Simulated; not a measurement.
## SnGe (model cell, started as rocksalt type): a soft mode frozen in

Aim: this structure of SnGe (model cell, started as rocksalt type) is to be tested for unstable modes, and one is followed downhill.

Program: an electronic-structure code. Level of theory: DFT PBEsol, scalar-relativistic, plane waves, PAW. Results are calculated unless marked as measured.

The structure was built from a prototype and need not be the compound's stable phase.

**1. The starting structure**

Symmetry: Fm-3m, No. 225, cubic system. The conventional cell has a = 5.704 Å, b = 5.704 Å, c = 5.704 Å, α = 90.00°, β = 90.00°, γ = 90.00°. Nearest to Sn lie 6 Ge at 2.85 Å. Ge has 6 Sn at 2.85 Å nearest. Farther neighbours are not listed.

**2. Response at finite wavevector**

The cell comes from relaxations at this level that are not shown. Stability and thermal properties need the whole zone. Linear response on a 4×4×4 q mesh gives force constants as far as a supercell of that size would.

input.yaml reads:

```yaml
crystal:
  lattice:
    - [0.0, 2.8519116412, 2.8519116412]
    - [2.8519116412, 0.0, 2.8519116412]
    - [2.8519116412, 2.8519116412, 0.0]
  atoms:
    - { symbol: Sn, position: [0.0, 0.0, 0.0] }
    - { symbol: Ge, position: [0.5, 0.5, 0.5] }
kpoints:
  mp_grid: { grid: [12, 12, 12] }
hamiltonian:
  xc: pbesol
scf:
  occupations: { method: methfessel_paxton, width: 0.15 }
output:
  eigenvalues: true
phonons:
  method: dfpt
  qmesh: [4, 4, 4]
  temperatures: { t_max: 1000, t_step: 50 }
  qpath:
    path:
      - [[0.0, 0.0, 0.0], [0.5, 0.0, 0.5], [0.625, 0.25, 0.625]]
      - [[0.375, 0.375, 0.75], [0.0, 0.0, 0.0], [0.5, 0.5, 0.5], [0.5, 0.25, 0.75], [0.5, 0.0, 0.5]]
    npoints: 10
```

Started as:

```bash
dft run input.yaml --threads 4 --pin off --max-ram 7168MiB --backend cpu --events-out ev --progress --plain --runs-dir out
```

Numbers of over 12 decimals in the logs are rounded to 6 here.

The log of the run:

```text
Engine: dft, aarch64-unknown-linux-gnu
Pseudopotentials: kind: paw
Pseudopotential: Sn, paw, valence charge 14, recommended cutoff 420 eV (normal), Sn.paw
Pseudopotential: Ge, paw, valence charge 14, recommended cutoff 420 eV (normal), Ge.paw
Functional definition: PBEsol
  exchange = pbesol_x
  correlation = pbesol_c
Crystal: 2 atoms, lattice volume = 46.391 Å³
Basis set: ecut = 420 eV, 893 PW (Γ), exchange–correlation on 54×54×54 points (8 copies of the dense FFT grid, shifted against one another)
Bands: 18, of which v1, the nominal top of the filled ones, is band 14 counted from 1 (13 counted from 0)
Symmetry: 48 space group operations
k-points: 72 of 1728
Non-local potential: Sn, projectors of the file, l = 0: 2, l = 1: 2, l = 2: 2, l = 3: 2
Non-local potential: Ge, projectors of the file, l = 0: 2, l = 1: 2, l = 2: 3, l = 3: 1
PAW form: soft (Blöchl's): semilocal exchange-correlation on the pseudo side does not see the compensation charge
PAW frozen core: Sn, regenerated for the run's functional, and the local potential with it (the file was generated under x = pbe(κ = 0.804, μ = 0.219515), c = pbe(β = 0.066725))
PAW frozen core: Ge, regenerated for the run's functional, and the local potential with it (the file was generated under x = pbe(κ = 0.804, μ = 0.219515), c = pbe(β = 0.066725))
PAW one-centre angular grid: Sn, 590 points (default); XC on 64 Gauss nodes
PAW one-centre angular grid: Ge, 590 points (default); XC on 64 Gauss nodes
Initial density: superposition of atomic densities (neutral atoms: chi_scale 0, normalization atom), corrected by the library's trained network
Initial wavefunctions: pseudopotential atomic-orbital guess
Functional: x = pbesol(κ = 0.804, μ = 0.123457), c = pbesol(β = 0.046)
SCF iter   1: F=—  HF=-10203.028061 eV  |F-HF|=—  |Δ(HF+E_count)|=         —  Δρ=2.72e-3  dr2=3.05e-3  ethr=1.77e-3  ⟨swp⟩=5.3  Hψ=6018  notcnv=0
preconditioner: auto → Kerker (q_TF=auto, 2.508 Å⁻¹)  [metal: Δε(μ)=0.046 eV  Ē_g=21.855 eV  σ=0.150 eV  W_gap=0.26  n_scr=14 (ndim 8)  ℏωp=28.8 eV  f_vac=0.000  D(μ)=1.24/eV (n_scr^D=8)]
SCF iter   2: F=—  HF=-10203.026174 eV  |F-HF|=—  |Δ(HF+E_count)|=   1.89e-3  S|Δr|=    0.00e0  Δρ=1.76e-3  dr2=1.35e-3  ethr=1.09e-5  ⟨swp⟩=2.4  Hψ=2873  notcnv=0
SCF iter   3: F=—  HF=-10203.025928 eV  |F-HF|=—  |Δ(HF+E_count)|=   2.45e-4  S|Δr|=    0.00e0  Δρ=5.76e-4  dr2=1.56e-4  ethr=4.82e-6  ⟨swp⟩=2.0  Hψ=1920  notcnv=0
SCF iter   4: F=—  HF=-10203.025872 eV  |F-HF|=—  |Δ(HF+E_count)|=   5.66e-5  S|Δr|=    0.00e0  Δρ=2.58e-4  dr2=4.02e-5  ethr=5.56e-7  ⟨swp⟩=2.5  Hψ=2344  notcnv=0
SCF iter   5: F=—  HF=-10203.025873 eV  |F-HF|=—  |Δ(HF+E_count)|=   1.12e-6  S|Δr|=    0.00e0  Δρ=9.02e-5  dr2=4.43e-6  ethr=1.44e-7  ⟨swp⟩=2.0  Hψ=2077  notcnv=0
SCF iter   6: F=—  HF=-10203.025870 eV  |F-HF|=—  |Δ(HF+E_count)|=   2.40e-6  S|Δr|=    0.00e0  Δρ=8.52e-5  dr2=1.65e-6  ethr=1.58e-8  ⟨swp⟩=2.0  Hψ=2294  notcnv=0
SCF iter   7: F=—  HF=-10203.025869 eV  |F-HF|=—  |Δ(HF+E_count)|=   1.07e-6  S|Δr|=    0.00e0  Δρ=2.10e-5  dr2=1.15e-7  ethr=5.91e-9  ⟨swp⟩=2.0  Hψ=2080  notcnv=0
SCF iter   8: F=—  HF=-10203.025869 eV  |F-HF|=—  |Δ(HF+E_count)|=   1.01e-7  S|Δr|=    0.00e0  Δρ=2.68e-6  dr2=5.48e-9  ethr=4.10e-10  ⟨swp⟩=2.0  Hψ=2293  notcnv=0
SCF iter   9: F=—  HF=-10203.025869 eV  |F-HF|=—  |Δ(HF+E_count)|=  4.15e-10  S|Δr|=    0.00e0  Δρ=1.92e-6  dr2=1.35e-9  ethr=1.96e-11  ⟨swp⟩=2.0  Hψ=2247  notcnv=0
SCF iter  10: F=—  HF=-10203.025869 eV  |F-HF|=—  |Δ(HF+E_count)|=  7.60e-10  S|Δr|=    0.00e0  Δρ=1.89e-7  dr2=1.42e-11  ethr=4.82e-12  ⟨swp⟩=2.0  Hψ=1956  notcnv=0
SCF iter  11: F=-10203.025869 eV  HF=-10203.025869 eV  |F-HF|=0.00e0  |Δ(HF+E_count)|=  7.28e-12  S|Δr|=    0.00e0  Δρ=1.03e-8  dr2=4.68e-14  ethr=1.00e-12  ⟨swp⟩=5.7  Hψ=5444  notcnv=0
SCF 1 converged in 11 iterations: F = -10203.025869 eV  dr2 = 4.68e-14
  greatest PAW one-centre occupation: 0.998 electrons in one spin orbital (limit 2), on the Ge atom at site 1 (counted from 0), in its partial waves of l = 2
Initial density: read from a saved state, or passed on in memory by an earlier SCF of this step, an earlier step, the calling program or the single point that the run made first
iter 1 solved again at ethr=2.33e-7 eV; its pass at ethr=3.10e-3 eV (dr2=6.51e-5 eV) is discarded
SCF iter   1: F=—  HF=-10203.025867 eV  |F-HF|=—  |Δ(HF+E_count)|=         —  Δρ=1.06e-6  dr2=4.97e-10  ethr=2.33e-7  ⟨swp⟩=2.4  Hψ=8958  notcnv=0
eigensolver tolerance schedule: the retry pair's looser diagonalisation over-reported the residual by 131142.87 of it (diagonalisation noise at an unbounded share of the residual, at the tolerance the schedule requests for it); recorded, not acted on — ethr = c·dr2/N_el stays at c = 1.0e-1
preconditioner: auto → Kerker (q_TF=auto, 2.508 Å⁻¹)  [metal: Δε(μ)=0.040 eV  Ē_g=21.908 eV  σ=0.150 eV  W_gap=0.22  n_scr=14 (ndim 8)  ℏωp=28.8 eV  f_vac=0.000  D(μ)=1.26/eV (n_scr^D=14)]
SCF iter   2: F=—  HF=-10203.025869 eV  |F-HF|=—  |Δ(HF+E_count)|=   1.74e-6  S|Δr|=    0.00e0  Δρ=5.92e-7  dr2=1.17e-10  ethr=1.77e-12  ⟨swp⟩=4.0  Hψ=3479  notcnv=0
SCF iter   3: F=—  HF=-10203.025869 eV  |F-HF|=—  |Δ(HF+E_count)|=  7.46e-11  S|Δr|=    0.00e0  Δρ=3.57e-7  dr2=4.66e-11  ethr=1.00e-12  ⟨swp⟩=2.5  Hψ=1675  notcnv=0
SCF iter   4: F=—  HF=-10203.025869 eV  |F-HF|=—  |Δ(HF+E_count)|=  2.18e-11  S|Δr|=    0.00e0  Δρ=2.20e-7  dr2=2.08e-11  ethr=1.00e-12  ⟨swp⟩=1.0  Hψ=1296  notcnv=0
SCF iter   5: F=—  HF=-10203.025869 eV  |F-HF|=—  |Δ(HF+E_count)|=  3.64e-12  S|Δr|=    0.00e0  Δρ=1.73e-7  dr2=1.30e-11  ethr=1.00e-12  ⟨swp⟩=2.1  Hψ=2617  notcnv=0
SCF iter   6: F=-10203.025869 eV  HF=-10203.025869 eV  |F-HF|=9.09e-12  |Δ(HF+E_count)|=  3.64e-12  S|Δr|=    0.00e0  Δρ=1.32e-7  dr2=8.09e-12  ethr=1.00e-12  ⟨swp⟩=2.0  Hψ=2383  notcnv=0
SCF 2 converged in 6 iterations: F = -10203.025869 eV  dr2 = 8.09e-12
phonons: the bands overlap, so this run is a metal and interpolates without the dipole-dipole term. If the crystal is really an insulator or semiconductor, its LO-TO splitting is missing
NSCF: frozen V_eff on 72 k-points
NSCF: frozen V_eff on 163 k-points
DFPT response loops at q = (0, 0, 0) (fractional): preconditioner auto → Kerker (q_TF=auto, 2.508 Å⁻¹) (partly filled bands, converged f_vac=0.000); β = 1.00, the filter's whole step (`scf.mixing.beta` (0.50) is not read by the response loops under this deck's `scf.mixing.preconditioner`; to damp them name `kerker` or `kerker_dos`, under which they read `scf.mixing.beta`, and type it under 1.00, their step now; both keys bind the ground state too); Broyden in place of MSR1
NSCF: frozen V_eff on 1872 k-points
DFPT response loops at q = (0, 0, 0.25) (fractional): mixed as the last ones told, above
NSCF: frozen V_eff on 952 k-points
DFPT response loops at q = (0, 0, -0.5) (fractional): mixed as the last ones told, above
NSCF: frozen V_eff on 1020 k-points
DFPT response loops at q = (0, 0.25, 0.25) (fractional): mixed as the last ones told, above
NSCF: frozen V_eff on 3456 k-points
DFPT response loops at q = (0, 0.25, -0.5) (fractional): mixed as the last ones told, above
NSCF: frozen V_eff on 1872 k-points
DFPT response loops at q = (0, 0.25, -0.25) (fractional): mixed as the last ones told, above
NSCF: frozen V_eff on 560 k-points
DFPT response loops at q = (0, -0.5, -0.5) (fractional): mixed as the last ones told, above
NSCF: frozen V_eff on 1020 k-points
DFPT response loops at q = (0.25, -0.5, -0.25) (fractional): mixed as the last ones told, above
SCF converged after 11 iterations
Stability not checked: this state was not tested for a lower state beside it, because cold or Methfessel-Paxton smearing, or corrected tetrahedra, fill the levels in a way that the test cannot read (fill_not_monotonic; see scf.lower_state_search)
Free energy (F): -10203.025869 eV
Harris-Foulkes:  -10203.025869 eV  (|F-HF|=0.00e0)
Internal energy: -10203.026032 eV  (E = F + TS)
E sigma→0 (E₀):  -10203.025910 eV
Entropy (-TS):   0.000163 eV (0.081 meV/atom)
Fermi energy:    10.446090 eV
--- Per-component energies (eV) ---
  E_band       = -204.788288
  E_kinetic    = 298.408985
  E_local      = -3106.677555  (includes V_loc(G=0)·N_el)
  E_nonlocal   = 387.542076
  E_hartree    = 1521.133556
  E_xc         = -454.467443
  E_vxc        = -161.947546  (∫ρ·V_xc dr)
  E_paw        = -6042.300763  (= ΣΔE_a)
  E_vpaw       = -664.381644  (= ΣTr[D̂ρ^β])
  E_aug_tail   = 0.000271  (compensation charges beyond the density's cutoff)
  E_ewald      = -2807.867936
  E_core_change = 1.202776  (= ΣΔE_core)
  E_smearing   = 0.000163  (= −TS)
  E_closure    = -0.000000  (closes the sum)
  Σ components = -10203.025869   (vs F -10203.025869, Δ=0.00e0)
--- Band table (eV; the first three rows and the last of 72) ---
  k-point 0: bands = [... 10 lower, -1.5869, 9.9342, 10.6039, 10.6039, 10.6039, 16.6386, 16.6386, 16.6386]
  k-point 1: bands = [... 10 lower, -1.4927, 8.8067, 10.6071, 10.6071, 11.4826, 16.0777, 16.0777, 16.1513]
  k-point 2: bands = [... 10 lower, -1.2105, 7.3072, 10.6322, 10.6322, 12.1998, 15.0629, 15.0629, 15.4806]
  k-point 71: bands = [... 10 lower, 2.5305, 3.6316, 6.2155, 6.2155, 12.8837, 13.2665, 17.0914, 17.0914]
--- Phonons (Γ-DFPT): 2 representative perturbations + reference (Σ response iterations 6) ---
  ASR residual: 2.696e-5 → 0.000e0 eV/Å²; symmetrization residual: 4.812e-6 eV/Å²
  ASR residual per site (eV/Å²): 7.31e-6 2.70e-5
  Γ frequencies (cm⁻¹): 0.00 0.00 0.00 137.88 137.88 137.88
--- Phonons (arbitrary-q DFPT): 8 irreducible q on the 4×4×4 mesh ---
  q = [0.0000, 0.0000, 0.0000] (star 1, of the zone-centre solve; hermiticity 3.05e-6, symmetrization 4.62e-12): -0.00 -0.00 0.00 137.88 137.88 137.88
  q = [0.0000, 0.0000, 0.2500] (star 8, 2 solved perturbations on 936 of 1728 k-point pairs; hermiticity 1.84e-6, symmetrization 5.10e-12): 57.64 57.64 78.22 103.42 103.42 109.54
  q = [0.0000, 0.0000, -0.5000] (star 4, 2 solved perturbations on 476 of 1728 k-point pairs; hermiticity 8.12e-12, symmetrization 6.69e-12): 92.01 92.01 109.50 109.50 116.83 130.20
  q = [0.0000, 0.2500, 0.2500] (star 6, 4 solved perturbations in 1608 linear systems a pass and spin channel, the states on 510 of 1728 k-point pairs; hermiticity 1.66e-6, symmetrization 8.61e-13): 12.02 12.02 95.09 107.46 142.77 142.77
  q = [0.0000, 0.2500, -0.5000] (star 24, 4 solved perturbations in 5328 linear systems a pass and spin channel, the states on 1728 of 1728 k-point pairs; hermiticity 3.74e-6, symmetrization 3.97e-12): 56.84 68.41 73.99 126.03 133.46 149.84
  q = [0.0000, 0.2500, -0.2500] (star 12, 4 solved perturbations in 2892 linear systems a pass and spin channel, the states on 936 of 1728 k-point pairs; hermiticity 1.95e-6, symmetrization 6.12e-13): 35.74 79.60 103.10 103.43 119.38 137.51
  q = [0.0000, -0.5000, -0.5000] (star 3, 4 solved perturbations in 886 linear systems a pass and spin channel, the states on 280 of 1728 k-point pairs; hermiticity 6.76e-6, symmetrization 1.76e-11): -10.99 -10.99 37.73 152.78 154.62 154.62
  q = [0.2500, -0.5000, -0.2500] (star 6, 4 solved perturbations in 1544 linear systems a pass and spin channel, the states on 510 of 1728 k-point pairs; hermiticity 3.75e-6, symmetrization 8.67e-12): 37.42 37.42 98.37 121.16 145.99 145.99
  sum rule: each row above includes the acoustic sum rule's correction from the zone centre's row sums; it moved no ω² by more than (0.32 cm⁻¹)²
  mesh force constants: q→R imaginary residual 7.94e-18; ASR residual 2.696e-5 → 0.000e0 eV/Å²; symmetrization residual 3.997e-15 eV/Å²
  interpolated dispersion: 62 rows × 6 modes
  density of states and harmonic sums: on the 20×20×20 q-mesh, interpolated from the force constants of a 4×4×4 supercell (no non-analytic term)
  largest difference from the sums on the solved wave vectors: F 2.36e-2 eV, S 3.13e-5 and C_V 7.76e-6 eV/K
  zero-point energy: 0.035704 eV/cell   skipped modes (ω ≤ 0): 27, of them read as no rigid motion or as one in doubt: 24 (5.025e-2 modes/cell left out, lowest -19.95 cm⁻¹)   left out of the sums: 8.44e-3 of the cell's modes: C_V's classical limit lies that fraction below 3 k_B per atom; for a crystal, a wire or a layer, F and S can be off by more, and a phonons.interpolated_qmesh denser along its periods is the remedy for the sampling
```

Elapsed: 11 min, on 4 threads of Arm Neoverse N1, shared host; peak memory 3.5 GiB; 41 min of CPU time.

This step gave:

```
volume per atom                                         : 23.20 Å³
gap on the k-mesh                                       : 0 eV
sum-rule residual before enforcement                    : 2.70e-5 eV/Å²
lowest frequency on the path                            : -19.95 cm⁻¹
point group                                             : m-3m
highest frequency on the path or at a solved wavevector : 159 cm⁻¹
highest optical mode at the zone centre (no LO-TO term) : 137.9 cm⁻¹
lowest optical zone-centre mode                         : 137.9 cm⁻¹
lowest mode on the q mesh (acoustic modes at Γ apart)   : -10.99 cm⁻¹
```

Frequencies (cm⁻¹) solved at each irreducible wavevector; negative means imaginary. Frequencies by wavevector, by row:

```
q in reciprocal lattice units  star  mode 1  mode 2  mode 3  mode 4  mode 5  mode 6
                        0 0 0     1       0       0       0   137.9   137.9   137.9
                     0 0 0.25     8    57.6    57.6    78.2   103.4   103.4   109.5
                     0 0 -0.5     4      92      92   109.5   109.5   116.8   130.2
                  0 0.25 0.25     6      12      12    95.1   107.5   142.8   142.8
                  0 0.25 -0.5    24    56.8    68.4      74     126   133.5   149.8
                 0 0.25 -0.25    12    35.7    79.6   103.1   103.4   119.4   137.5
                  0 -0.5 -0.5     3     -11     -11    37.7   152.8   154.6   154.6
              0.25 -0.5 -0.25     6    37.4    37.4    98.4   121.2     146     146
```

Interpolated from a 4×4×4 q mesh. Phonon branches along the path, in cm⁻¹:

```
    point  branch 1  branch 2  branch 3  branch 4  branch 5  branch 6
        Γ         0         0         0       138       138       138
  halfway        12        12        95       108       143       143
        X       -11       -11        38       153       155       155
  halfway        31        38        38       145       148       156
        U        39        58        75       126       134       159
jump to K        39        58        75       126       134       159
  halfway        32        81        90        92       110       125
        Γ         0         0         0       138       138       138
  halfway        58        58        78       103       103       110
        L        92        92       110       110       117       130
  halfway        66        70        99       111       138       140
        W        37        37        98       121       146       146
  halfway        18        39        65       140       142       156
        X       -11       -11        38       153       155       155
```

The phonon branches as a text plot (rows in cm⁻¹):

```
    155 |        ***********                                *****
    148 |       * ***  *    *                           ****  *
    140 |*     * *      **   **       **             ****  ***
    133 | *****          **    *    **  **       *****      **
    125 |       *         ***   *****     *    **  **      *
    118 |  *               * ***  **       *  * ***     ***
    111 |   *  *            *   ****       *** *********
    103 |    **             **** *          * **   ***
     96 |      **              *             **  *    ******
     88 |    **            *    *            * ** **
     81 |        *           *****          * *     *       *
     73 |                 * *                *       **      *
     66 |         **     * *     *         *          *
     58 |   *             *       **        *          *
     51 |           *   **                *             *     *
     43 |               *         **       *             *  *
     36 |  *         ***********    *                    *** ****
     29 |              *        **       **                 *  *
     21 | * ***                   ****                       *
     14 |  *   *      *             *   **                    *
      6 | *           *              *  *                       *
     -1 |*                            **
     -9 |            *                                         **
    -16 |       *****
         Γ           X  U|K            Γ         L        W     X
```

Symmetry leaves 8 wavevectors to solve. The lowest mode among them, the acoustic zeros apart, lies at q = (0, -0.5, -0.5) and is imaginary, 11.0i cm⁻¹, so the energy falls along it. Between them the interpolated path dips to 20i cm⁻¹.

**3. The mode frozen in, largest atomic shift 0 Å**

The mode followed lies at q = (0, -0.5, -0.5) with frequency 11.0i cm⁻¹ and is 2-fold degenerate, the softest among the wavevectors solved. At small amplitude the distorted cell has space group no. 63 by a symmetry search on the positions. The undistorted cell that holds it gives the zero of energy on the same k mesh.

System of this step: SnGe (model cell, started as rocksalt type). It takes space group Fm-3m (No. 225, cubic). The conventional cell has a = 5.704 Å, b = 5.704 Å, c = 5.704 Å, α = 90.00°, β = 90.00°, γ = 90.00°. Nearest to Sn lie 6 Ge at 2.85 Å. Nearest to Ge lie 6 Sn at 2.85 Å. Farther neighbours are not listed.

input.yaml reads:

```yaml
crystal:
  lattice:
    - [0.0, -2.8519116412, -2.8519116412]
    - [0.0, 2.8519116412, -2.8519116412]
    - [5.7038232824, 0.0, 0.0]
  atoms:
    - { symbol: Sn, position: [0.5, 0.5, 0.5] }
    - { symbol: Sn, position: [0.0, 0.0, 0.0] }
    - { symbol: Ge, position: [0.5, 0.5, 0.0] }
    - { symbol: Ge, position: [0.0, 0.0, 0.5] }
kpoints:
  mp_grid: { grid: [10, 10, 6] }
hamiltonian:
  xc: pbesol
scf:
  occupations: { method: methfessel_paxton, width: 0.15 }
output:
  forces: true
  stress: true
  eigenvalues: true
```

The log of the run:

```text
[...]
Crystal: 4 atoms, lattice volume = 92.783 Å³
Basis set: ecut = 420 eV, 1827 PW (Γ), exchange–correlation on 54×54×80 points (8 copies of the dense FFT grid, shifted against one another)
Bands: 34, of which v1, the nominal top of the filled ones, is band 28 counted from 1 (27 counted from 0)
Symmetry: 32 space group operations
[...]
k-points: 84 of 600
[...]
k-point 0: bands = [... 24 lower, 7.9694, 7.9694, 9.9357, 10.5961, 10.6106, 10.6106, 13.3518, 16.6358, ... 2 higher]
  k-point 1: bands = [... 24 lower, 8.0934, 8.0934, 8.7813, 10.3316, 10.3316, 12.0330, 13.4651, 15.0008, ... 2 higher]
  k-point 2: bands = [... 24 lower, 7.8695, 8.4546, 8.4546, 9.6994, 9.6994, 12.4388, 13.8050, 14.0664, ... 2 higher]
  k-point 83: bands = [... 24 lower, 6.2195, 6.2195, 6.2195, 6.2195, 12.8828, 12.8828, 13.2604, 13.2604, ... 2 higher]
[key lines of the parts left out:]
SCF converged after 8 iterations
Free energy (F): -20406.030087 eV
Fermi energy:    10.429737 eV
P = ⅓ Tr σ = 0.0686 GPa (0.686 kbar)
```

Wall time 7.4 s (4 threads); peak memory 0.51 GiB.

This step gave:

```yaml
pressure: 0.06855 GPa
energy_from_the_undistorted_cell: 0 meV/atom
```

The run ends at a pressure of 0.07 GPa.

(Continued in part 2 of 3.)

[Logs are printed without paths, hosts, clocks, repeated set-up lines and the standing remarks that a program may print on its own settings, such as how far it seeks lower states.]

[Hosts, paths, dates, database ids (printed as entryN), source tags and the programs' standing remarks are cut or masked in the printed files.]
